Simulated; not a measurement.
## CdBr2 (model cell, started as fluorite): relaxing the cell for a phonon run

Aim: bring CdBr2 (model cell, started as fluorite) to small forces and stress, as phonons need.

Program: an electronic-structure code. Level of theory: DFT PBEsol, scalar-relativistic, plane waves, norm-conserving pseudopotentials. Results are calculated unless marked as measured.

This is a report of a sequence of runs, with most program output left out.

The structure was built from a prototype and need not be the compound's stable phase.

### Step 1. Set-up

Symmetry: Fm-3m, No. 225, cubic system. Conventional cell: a = 6.922 Å, b = 6.922 Å, c = 6.922 Å, α = 90.00°, β = 90.00°, γ = 90.00°. Cd has 8 Br at 3.00 Å nearest. Nearest to Br lie 4 Cd at 3.00 Å. Farther neighbours and most contacts between anions are not listed.

### Step 2. A coarse first look

First a cheap look: the gap decides the mesh and the occupations, the pressure tells how far the cell has to move.

Input file input.yaml:

```yaml
crystal:
  lattice:
    - [0.0, 3.46098, 3.46098]
    - [3.46098, 0.0, 3.46098]
    - [3.46098, 3.46098, 0.0]
  atoms:
    - { symbol: Cd, position: [0.0, 0.0, 0.0] }
    - { symbol: Br, position: [0.25, 0.25, 0.25] }
    - { symbol: Br, position: [0.75, 0.75, 0.75] }
kpoints:
  mp_grid: { grid: [4, 4, 4] }
hamiltonian:
  xc: pbesol
  pseudopotentials: { kind: nc }
scf:
  occupations: { method: gaussian, width: 0.1 }
output:
  forces: true
  stress: true
  eigenvalues: true
```

Run with:

```
$ dft run input.yaml --threads 4 --pin off --max-ram 7168MiB --backend cpu --events-out ev --progress --plain --runs-dir out
```

Wall time 1.2 s (4 threads of Arm Neoverse V2, shared host); peak memory 0.58 GiB.

A gap read on the k-mesh alone can miss the band edges.

This step gave:

* pressure: -1.143 GPa
* volume per atom: 27.64 Å³
* gap on the k-mesh: 0.2045 eV
* direct gap on mesh: 1.149 eV

The coarse mesh shows a gap of 0.20 eV and a pressure of -1.1 GPa.

### Step 3. Bringing the structure to rest

Harmonic phonons are second derivatives at a point where the forces vanish, and they are wanted at zero stress, so atoms and cell are relaxed first.

input.yaml, the sections that differ from step 2:

```yaml
kpoints:
  mp_grid: { grid: [8, 8, 8] }
scf:
  occupations: { method: gaussian, width: 0.01 }
output:
  forces: true
  stress: true
  eigenvalues: true
  write_density: true
  write_potential: true
  elf: true
  volumetric_format: npy
relax:
  adjacent_minimum: "off"
  f_tol: 0.005
  max_steps: 80
  cell: { stress_tol: 0.05 }
# crystal, hamiltonian: as in step 2
```

It took 16 s on 4 threads; peak memory 0.75 GiB; 62 s of CPU time.

Relaxation path:

```
step  energy less that of the first step (eV)  largest force component (eV/Å)  pressure (GPa)  volume (Å³)
   1                                   0.0000                          0.0000           -1.16        82.91
   2                                  -0.0081                          0.0000            0.23        80.39
   3                                  -0.0083                          0.0000           -0.01        80.79
  4*                                  -0.0080                          0.0000           -0.02        80.79
```

Relaxation steps marked * repeat the geometry before them on a plane-wave basis chosen anew for their cell, so energy and pressure can jump there.

Forces are held to the 48 operations that the run works with; a distortion that breaks them can't arise in this run.

```
conventional cell, symmetrised  before  after  change
                         a (Å)   6.922  6.862  -0.9 %
                         b (Å)   6.922  6.862  -0.9 %
                         c (Å)   6.922  6.862  -0.9 %
              volume (Å³/atom)   27.64  26.93  -2.6 %
```

The relaxed structure:

```xyz
3
Lattice="0.0000 3.4312 3.4312 3.4312 0.0000 3.4312 3.4312 3.4312 0.0000" Properties=species:S:1:pos:R:3 pbc="T T T"
Cd    0.0000    0.0000    0.0000
Br    1.7156    1.7156    1.7156
Br    5.1467    5.1467    5.1467
```

Numbers from this step:

- pressure: -0.02300 GPa
- gap on the k-mesh: 0.2634 eV
- volume per atom: 26.93 Å³
- direct gap on mesh: 1.258 eV

Valence density in the ac plane of a cell with a along [110], b along [-110] and c along [001] of the cube at fractional y = 0.000, with atoms of Cd and Br within 0.2 Å of it. It is the smooth field of the valence electrons, not physical close to the nuclei.

Ten steps, logarithmic in the rise over the least value, from '_' (0 e/Å³) to '@' (14 e/Å³), each cell a mean:
```
@@@@++::............::++@@@@@@##--..............--##@@
%%**--..::::----::::..--**%%##==::..::::--::::..::++##
--::::::--========--::..------::..::--======--::..::--
......::--========--::............--====--====--......
____..::====..::====::..________..--==--__--==--..____
______::--==--====--::__________..::====--====::..____
______..::========::..____________::--======--::______
________..::----::..______________..::::--::::..______
__________........__________________..........________
____________....______________________......__________
________....::::....________________..::::::..________
______..::--------::..____________..::--==--::..______
______..--========--..__________..::==========::..____
____..::====::::==--::__________..--====::====--..____
____..::====::::====::..________..--====..====--..____
::....::--========--::....::::....::==========::....::
++==::..::--====--::..::==++++--::::----==----::::--++
@@%%==::....::::....::==%%@@@@**::....::::::....--**@@
%%@@++::............::++@@%%@@%%--..............--%%@@
```
Columns run along a (9.7 Å), rows up along c (6.9 Å), edges of the conventional cell, whose origin can differ from the input's. Atoms in or near the plane, at fractional coordinates: Cd at (0.00, 0.00), Cd at (0.50, 0.00), Br at (0.25, 0.25), Br at (0.75, 0.25), Br at (0.25, 0.75), Br at (0.75, 0.75).

Electrostatic potential energy in the ac plane of a cell with a along [110], b along [-110] and c along [001] of the cube at fractional y = 0.000, with atoms of Cd and Br within 0.2 Å of it. With pseudopotentials it is smooth inside the atoms' cores, unlike the true potential.

Values in eV, 10 rows by 16 columns, each cell a mean:
```
 -82  -11    7    8    7    8   -1  -64  -82  -11    7    8    7    8   -1  -64
   0    6    4  -30  -40   -1    7    2    0    6    4  -30  -40   -1    7    2
  10   10   -2  -79 -100  -14    9   10   10   10   -2  -79 -100  -14    9   10
  11   11    7  -14  -20    3   11   11   11   11    7  -14  -20    3   11   11
  12   12   11   10    9   11   11   12   12   12   11   10    9   11   11   12
  12   11   11    8    8   10   11   12   12   11   11    8    8   10   11   12
  11   11    5  -30  -41   -1   10   11   11   11    5  -30  -41   -1   10   11
   9    9   -2  -79 -100  -14    9    9    9    9   -2  -79 -100  -14    9    9
  -8    4    6  -14  -20    3    6   -5   -8    4    6  -14  -20    3    6   -5
-103  -17    7    9    9    9   -4  -83 -103  -17    7    9    9    9   -4  -83
```
Columns run along a (9.7 Å; values clipped at the 3rd and 97th percentile), rows up along c (6.9 Å), edges of the conventional cell, whose origin can differ from the input's. Atoms in or near the plane, at fractional coordinates: Cd at (0.00, 0.00), Cd at (0.50, 0.00), Br at (0.25, 0.25), Br at (0.75, 0.25), Br at (0.25, 0.75), Br at (0.75, 0.75).

ELF in the ac plane of a cell with a along [110], b along [-110] and c along [001] of the cube at fractional y = 0.000, with atoms of Cd and Br within 0.2 Å of it. It is the smooth field of the valence electrons, not physical close to the nuclei.

Ten even steps from '_' (0.00) to '@' (0.86), each cell a mean:
```
**%%==....::----::....==##++##**::..::------::..::****
##++::..==##%%%%##==::::++##**--..--**%%%%%%**--..==**
--::..==%%@@@@@@@@%%==..::--::..::**@@@@@@@@@@**::..::
....::**@@@@++++@@@@**::........==%%@@##==##@@%%==....
____--##@@##....##@@##--______..++@@@@--__--@@@@++..__
____--##@@%%====%%@@##::______..++%%@@**--**@@%%++..__
____::**%%@@@@@@@@%%++..________==##@@@@@@@@@@##--____
____..--**##%%%%##**--__________::==##%%%%%%##==..____
________..::----::..______________..::------::..______
__________........____________________......__________
______..--++****++--..____________::==++**++==::..____
____..==##@@@@@@@@##==..________::**%%@@@@@@%%**::____
____::**@@@@%%##@@@@**::______..==%%@@@@##%%@@%%==..__
____--##@@##..::##@@##--______..++@@@@==..==@@@@++..__
__..::##@@##..::%%@@##::______..++@@@@==..==@@@@==..__
......++@@@@##%%@@@@++..........--##@@%%##@@@@##--....
==--..::##@@@@@@@@**::..--====::..==%%@@@@@@%%==..::==
##**--..--++****++::..--######++::::==******==..::++%%
--##==................++##--++##::..............::##++
```
Columns run along a (9.7 Å), rows up along c (6.9 Å), edges of the conventional cell, whose origin can differ from the input's. Atoms in or near the plane, at fractional coordinates: Cd at (0.00, 0.00), Cd at (0.50, 0.00), Br at (0.25, 0.25), Br at (0.75, 0.25), Br at (0.25, 0.75), Br at (0.75, 0.75).

In this step the volume went from 27.64 to 26.93 Å³/atom.

### Step 4. Tight relaxation

Phonons need a cell at rest on their own settings, so the relaxation is repeated with tight tolerances on forces and stress, using the mesh and the filling of the phonon run that follows.

Input file input.yaml:

```yaml
crystal:
  lattice:
    - [0.0, 3.4311612238, 3.4311612238]
    - [3.4311612238, 0.0, 3.4311612238]
    - [3.4311612238, 3.4311612238, 0.0]
  atoms:
    - { symbol: Cd, position: [0.0, 0.0, 0.0] }
    - { symbol: Br, position: [0.25, 0.25, 0.25] }
    - { symbol: Br, position: [0.75, 0.75, 0.75] }
kpoints:
  mp_grid: { grid: [8, 8, 8] }
hamiltonian:
  xc: pbesol
  pseudopotentials: { kind: nc }
scf:
  occupations: { method: fixed }
output:
  forces: true
  stress: true
  eigenvalues: true
relax:
  adjacent_minimum: "off"
  f_tol: 0.001
  max_steps: 60
  cell: { stress_tol: 0.01 }
```

Wall time 13 s (4 threads); peak memory 0.73 GiB; 49 s of CPU time.

Little changed from the start: no atom moved by 0.005 Å and no cell edge by 0.1 %.

This step gave:

* pressure: 0.005215 GPa
* gap on the k-mesh: 0.2647 eV
* volume per atom: 26.91 Å³
* direct gap on mesh: 1.260 eV

The forces vanish by symmetry and the pressure is 0.005 GPa, within the tolerances set. The cell now holds 26.91 Å³/atom.

### Step 5. Outcome

| Property | Result |
| --- | --- |
| space group after relaxation (within 0.01 Å) | Fm-3m |
| lattice constant a | 6.861 Å |
| lattice constant b | 6.861 Å |
| lattice constant c | 6.861 Å |
| volume per atom | 26.9 Å³ |
| gap on the k-mesh | 0.265 eV |

What this shows: The forces vanish by symmetry and the pressure is 0.005 GPa, within the tolerances set. The cell now holds 26.91 Å³/atom. The relaxation keeps the symmetry of its start, so it says nothing on stability against lower symmetry. The starting cell was built on a prototype and not taken from a measurement, so the phase need not exist.

[Logs are printed without paths, hosts, clocks, repeated set-up lines and the standing remarks that a program may print on its own settings, such as how far it seeks lower states.]

[Hosts, paths, dates, database ids (printed as entryN), source tags and the programs' standing remarks are cut or masked in the printed files.]
